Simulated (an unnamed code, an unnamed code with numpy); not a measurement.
# SrCaTe2 (invented, alpha-NaFeO2 type): photoexcited carriers and the lattice, part 2 of 2

What does a dense electron–hole plasma do to the lattice of SrCaTe2 (invented, alpha-NaFeO2 type)? The cell was relaxed beforehand at this level; its volume lies 10.2 % under that of the starting entry.

unnamed code; DFT LDA, scalar-relativistic, plane waves, PAW.

So far. Step 3 (Self-consistent run, excited electrons 0 e/cell): At this level the gap is 1.34 eV on the k-mesh of the self-consistent run, which can miss the band edges. The relaxed cell has a = 4.501, c = 22.069 Å (conventional setting).

## Step 5: Self-consistent run, excited carriers

input.yaml reads:

```yaml
crystal:
  lattice:
    - [2.2505731253, 1.2993688388, 7.3563117265]
    - [-2.2505731253, 1.2993688388, 7.3563117265]
    - [0.0, -2.5987381604, 7.3563116412]
  atoms:
    - { symbol: Ca, position: [1.0, 0.0, 0.0] }
    - { symbol: Sr, position: [0.5, 0.5, 0.5] }
    - { symbol: Te, position: [0.2544799699, 0.2544799699, 0.2544799699] }
    - { symbol: Te, position: [0.7455200301, 0.7455200301, 0.7455200301] }
kpoints:
  mp_grid: { grid: [9, 9, 9] }
hamiltonian:
  xc: lda
scf:
  occupations: { method: fermi_dirac, width: 0.05, conduction_electrons: 0.04 }
  n_extra_bands: 10
output:
  forces: true
  stress: true
  eigenvalues: true
  populations: true
```

Launch:

```
$ dft run input.yaml --threads 4 --pin off --max-ram 8192MiB --backend cpu --events-out ev --progress --plain --runs-dir out
```

Numbers of over 12 decimals in the logs are rounded to 6 here.

Log:

```text
[...]
Crystal: 4 atoms, lattice volume = 129.073 Å³
Basis set: ecut = 420 eV, 2503 PW (Γ), FFT grids on a1−a3, a2−a3, a3
Bands: 37, of which v1, the nominal top of the filled ones, is band 26 counted from 1 (25 counted from 0)
Symmetry: 12 space group operations
[...]
k-points: 85 of 729
[...]
k-point 2: bands = [... 22 lower, 5.7727, 6.1490, 6.8377, 6.9224, 10.0846, 10.9742, 11.1276, 11.1914, ... 7 higher]
  k-point 84: bands = [... 22 lower, 6.5007, 6.5089, 6.6025, 6.7297, 10.1720, 10.6833, 10.9797, 11.1993, ... 7 higher]
--- Löwdin populations: 4 sites ---
  site symbol       q [e]
     0     Ca      8.4748
     1     Sr      8.4729
     2     Te     17.2209
     3     Te     17.2209
  spilling = 0.011741 (of n_electrons = 52.000000)
[key lines of the parts left out:]
SCF converged after 9 iterations
Free energy (F): -18878.237749 eV
Fermi energy:    8.122997 (holes 7.306492, electrons 8.939503) eV
P = ⅓ Tr σ = -0.1227 GPa (-1.227 kbar)
```

Run time: 8.8 s. Hardware: 4 threads of Arm Neoverse V1, shared host; peak memory 0.65 GiB.

## Step 6: Phonons, excited electrons 0.04 e/cell

Edit input.yaml of step 5 so:

```diff
@@ -18,5 +18,5 @@
 output:
-  forces: true
-  stress: true
   eigenvalues: true
-  populations: true
+phonons:
+  method: fd
+  supercell: [1, 1, 1]
```

Log:

```text
[...]
Crystal: 4 atoms, lattice volume = 129.073 Å³
Basis set: ecut = 420 eV, 2503 PW (Γ)
Bands: 37, of which v1, the nominal top of the filled ones, is band 26 counted from 1 (25 counted from 0)
Symmetry: 12 space group operations
k-points: 85 of 729
[...]
SCF iter   1: F=—  HF=-18879.490569 eV  |F-HF|=—  |Δ(HF+E_count)|=         —  Δρ=3.70e-2  dr2=3.19e0  ethr=3.10e-3  ⟨swp⟩=8.8  Hψ=17524  notcnv=0  defer=14
[...]
k-point 2: bands = [... 22 lower, 5.7727, 6.1490, 6.8377, 6.9224, 10.0845, 10.9742, 11.1276, 11.1914, ... 7 higher]
  k-point 84: bands = [... 22 lower, 6.5006, 6.5089, 6.6025, 6.7297, 10.1720, 10.6832, 10.9796, 11.1992, ... 7 higher]
[...]
ASR residual: 3.240e-4 → 0.000e0 eV/Å²; symmetrization residual: 9.804e-5 eV/Å²
  largest component of a force at the reference: 3.9e-3 eV/Å
  ASR residual per site (eV/Å²): 3.24e-4 1.39e-4 6.48e-5 6.48e-5
[...]
[key lines of the parts left out:]
SCF converged after 12 iterations
Free energy (F): -18878.237749 eV
Fermi energy:    8.122992 (holes 7.306492, electrons 8.939492) eV
```

Elapsed: 86 s, on 4 threads; peak memory 1.1 GiB.

## Step 7: Self-consistent run, excited carriers

input.yaml, the sections that differ from step 6:

```yaml
scf:
  occupations: { method: fermi_dirac, width: 0.05, conduction_electrons: 0.16 }
  n_extra_bands: 10
output:
  forces: true
  stress: true
  eigenvalues: true
  populations: true
# crystal, kpoints, hamiltonian: as in step 6
# phonons: removed
```

Log:

```text
[...]
Crystal: 4 atoms, lattice volume = 129.073 Å³
Basis set: ecut = 420 eV, 2503 PW (Γ), FFT grids on a1−a3, a2−a3, a3
Bands: 37, of which v1, the nominal top of the filled ones, is band 26 counted from 1 (25 counted from 0)
Symmetry: 12 space group operations
[...]
k-points: 85 of 729
[...]
k-point 2: bands = [... 22 lower, 5.7436, 6.1185, 6.8028, 6.8874, 10.0922, 10.9799, 11.1336, 11.2062, ... 7 higher]
  k-point 84: bands = [... 22 lower, 6.4689, 6.4777, 6.5707, 6.6963, 10.1779, 10.6858, 10.9961, 11.2076, ... 7 higher]
--- Löwdin populations: 4 sites ---
  site symbol       q [e]
     0     Ca      8.4718
     1     Sr      8.4693
     2     Te     17.1756
     3     Te     17.1756
  spilling = 0.013610 (of n_electrons = 52.000000)
[key lines of the parts left out:]
SCF converged after 9 iterations
Free energy (F): -18878.008486 eV
Fermi energy:    8.140094 (holes 7.077725, electrons 9.202463) eV
P = ⅓ Tr σ = -0.4234 GPa (-4.234 kbar)
```

Wall time 8.6 s (4 threads); peak memory 0.65 GiB; 33 s of CPU time.

## Step 8: Phonons, excited electrons 0.16 e/cell

Edit input.yaml of step 7 so:

```diff
@@ -18,5 +18,5 @@
 output:
-  forces: true
-  stress: true
   eigenvalues: true
-  populations: true
+phonons:
+  method: fd
+  supercell: [1, 1, 1]
```

Log:

```text
[...]
Crystal: 4 atoms, lattice volume = 129.073 Å³
Basis set: ecut = 420 eV, 2503 PW (Γ)
Bands: 37, of which v1, the nominal top of the filled ones, is band 26 counted from 1 (25 counted from 0)
Symmetry: 12 space group operations
k-points: 85 of 729
[...]
SCF iter   1: F=—  HF=-18879.350762 eV  |F-HF|=—  |Δ(HF+E_count)|=         —  Δρ=3.77e-2  dr2=3.43e0  ethr=3.10e-3  ⟨swp⟩=8.8  Hψ=17524  notcnv=0  defer=14
[...]
k-point 2: bands = [... 22 lower, 5.7436, 6.1185, 6.8028, 6.8874, 10.0921, 10.9799, 11.1336, 11.2062, ... 7 higher]
  k-point 84: bands = [... 22 lower, 6.4689, 6.4777, 6.5707, 6.6963, 10.1778, 10.6858, 10.9960, 11.2075, ... 7 higher]
[...]
ASR residual: 8.750e-5 → 0.000e0 eV/Å²; symmetrization residual: 8.655e-5 eV/Å²
  largest component of a force at the reference: 2.0e-2 eV/Å
  ASR residual per site (eV/Å²): 8.75e-5 8.21e-6 4.11e-6 4.11e-6
[...]
[key lines of the parts left out:]
SCF converged after 12 iterations
Free energy (F): -18878.008487 eV
Fermi energy:    8.140087 (holes 7.077721, electrons 9.202453) eV
```

It took 86 s on 4 threads; peak memory 1.1 GiB; 5.6 min of CPU time.

## Step 9: Self-consistent run, excited carriers

input.yaml, the sections that differ from step 8:

```yaml
scf:
  occupations: { method: fermi_dirac, width: 0.05, conduction_electrons: 0.4 }
  n_extra_bands: 10
output:
  forces: true
  stress: true
  eigenvalues: true
  populations: true
# crystal, kpoints, hamiltonian: as in step 8
# phonons: removed
```

Log:

```text
[...]
Crystal: 4 atoms, lattice volume = 129.073 Å³
Basis set: ecut = 420 eV, 2503 PW (Γ), FFT grids on a1−a3, a2−a3, a3
Bands: 37, of which v1, the nominal top of the filled ones, is band 26 counted from 1 (25 counted from 0)
Symmetry: 12 space group operations
[...]
k-points: 85 of 729
[...]
k-point 2: bands = [... 22 lower, 5.6889, 6.0612, 6.7394, 6.8215, 10.1071, 10.9913, 11.1454, 11.2362, ... 7 higher]
  k-point 84: bands = [... 22 lower, 6.4092, 6.4194, 6.5108, 6.6332, 10.1895, 10.6913, 11.0286, 11.2244, ... 7 higher]
--- Löwdin populations: 4 sites ---
  site symbol       q [e]
     0     Ca      8.4662
     1     Sr      8.4625
     2     Te     17.0854
     3     Te     17.0854
  spilling = 0.017318 (of n_electrons = 52.000000)
[key lines of the parts left out:]
SCF converged after 9 iterations
Free energy (F): -18877.421163 eV
Fermi energy:    8.159715 (holes 6.800538, electrons 9.518893) eV
P = ⅓ Tr σ = -0.8256 GPa (-8.256 kbar)
```

Elapsed: 8.7 s, on 4 threads; peak memory 0.65 GiB.

## Step 10: Phonons, excited electrons 0.4 e/cell

Edit input.yaml of step 9 so:

```diff
@@ -18,5 +18,5 @@
 output:
-  forces: true
-  stress: true
   eigenvalues: true
-  populations: true
+phonons:
+  method: fd
+  supercell: [1, 1, 1]
```

Log:

```text
[...]
Crystal: 4 atoms, lattice volume = 129.073 Å³
Basis set: ecut = 420 eV, 2503 PW (Γ)
Bands: 37, of which v1, the nominal top of the filled ones, is band 26 counted from 1 (25 counted from 0)
Symmetry: 12 space group operations
k-points: 85 of 729
[...]
SCF iter   1: F=—  HF=-18878.945888 eV  |F-HF|=—  |Δ(HF+E_count)|=         —  Δρ=3.91e-2  dr2=3.92e0  ethr=3.10e-3  ⟨swp⟩=8.8  Hψ=17524  notcnv=0  defer=14
[...]
k-point 2: bands = [... 22 lower, 5.6889, 6.0612, 6.7394, 6.8215, 10.1071, 10.9913, 11.1454, 11.2361, ... 7 higher]
  k-point 84: bands = [... 22 lower, 6.4091, 6.4194, 6.5108, 6.6332, 10.1894, 10.6912, 11.0286, 11.2243, ... 7 higher]
[...]
ASR residual: 3.267e-4 → 0.000e0 eV/Å²; symmetrization residual: 1.609e-4 eV/Å²
  largest component of a force at the reference: 5.5e-2 eV/Å
  ASR residual per site (eV/Å²): 3.27e-4 1.75e-4 1.69e-4 1.69e-4
[...]
[key lines of the parts left out:]
SCF converged after 12 iterations
Free energy (F): -18877.421163 eV
Fermi energy:    8.159707 (holes 6.800533, electrons 9.518880) eV
```

The job ended after 83 s (4 threads; peak memory 1.1 GiB).

## Step 11: The series

This step: DFT LDA, scalar-relativistic, plane waves, PAW (unnamed code with numpy post-processing).

At the cell of the ground state; adiabatic phonons, no LO-TO term. Series, by row:

```csv
x electrons a cell held in the conduction bands (e/cell),carriers (cm^-3),pressure change (GPa),gap between the band sets (eV),Fermi level - valence top (eV),largest force component (eV/Å),highest Γ mode (cm⁻¹),lowest optical Γ mode (cm⁻¹),lowest mode off Γ (cm⁻¹)
0,0,0,1.338,-,3.00e-4,201,91.8,-
0.04,3.10e20,-0.128,1.355,-,0.0039,196.8,92,-
0.16,1.24e21,-0.429,1.403,-,0.0195,186.6,92.6,-
0.4,3.10e21,-0.831,1.493,-,0.0548,175.5,93.2,-
```

Table of frequency by x electrons a cell held in the conduction bands:

```csv
x electrons a cell held in the conduction bands (e/cell),highest Γ mode (cm⁻¹),lowest optical Γ mode (cm⁻¹)
0.000,201,91.8
0.040,197,92
0.160,187,92.6
0.400,176,93.2
```

## Step 12: Outcome

* x electrons a cell held in the conduction bands (e/cell), first and last: 0 and 0.4
* carriers (cm^-3), first and last: 0 and 3.10e21
* pressure change (GPa), first and last: 0 and -0.831
* gap between the band sets (eV), first and last: 1.338 and 1.493
* largest force component (eV/Å), first and last: 3.00e-4 and 0.0548
* highest Γ mode (cm⁻¹), first and last: 201 and 175.5
* lowest optical Γ mode (cm⁻¹), first and last: 91.8 and 93.2

What this shows: With 0.4 excited electrons a cell the highest zone-centre frequency falls by 12.7 %. The highest zone-centre frequency goes from 201 to 176 cm⁻¹ at the last point. At the last point the carriers lower the mean pressure on the clamped cell by 0.8 GPa. Frequencies are ranked by size, not followed by pattern, so where modes cross a single mode can soften far more than these figures show. In the members of the series only the zone centre was solved for the phonons. The ions stay at their ground-state places. The gap column is the Kohn–Sham value and leaves out the change in screened exchange among the carriers. Electrons and holes keep separate Fermi levels, as after a light pulse and before recombination. Spin–orbit coupling is left out, which can shift and split bands of the heavier elements. The structure was built on a prototype and is not known to exist; its stability against other structures was not tested.

[Launcher and loader lines and one remark on files are left out of these logs.]

[Logs are printed without paths, hosts, clocks, repeated set-up lines and the standing remarks that a program may print on its own settings, such as how far it seeks lower states.]

[Hosts, paths, dates, database ids (printed as entryN), source tags and the programs' standing remarks are cut or masked in the printed files.]
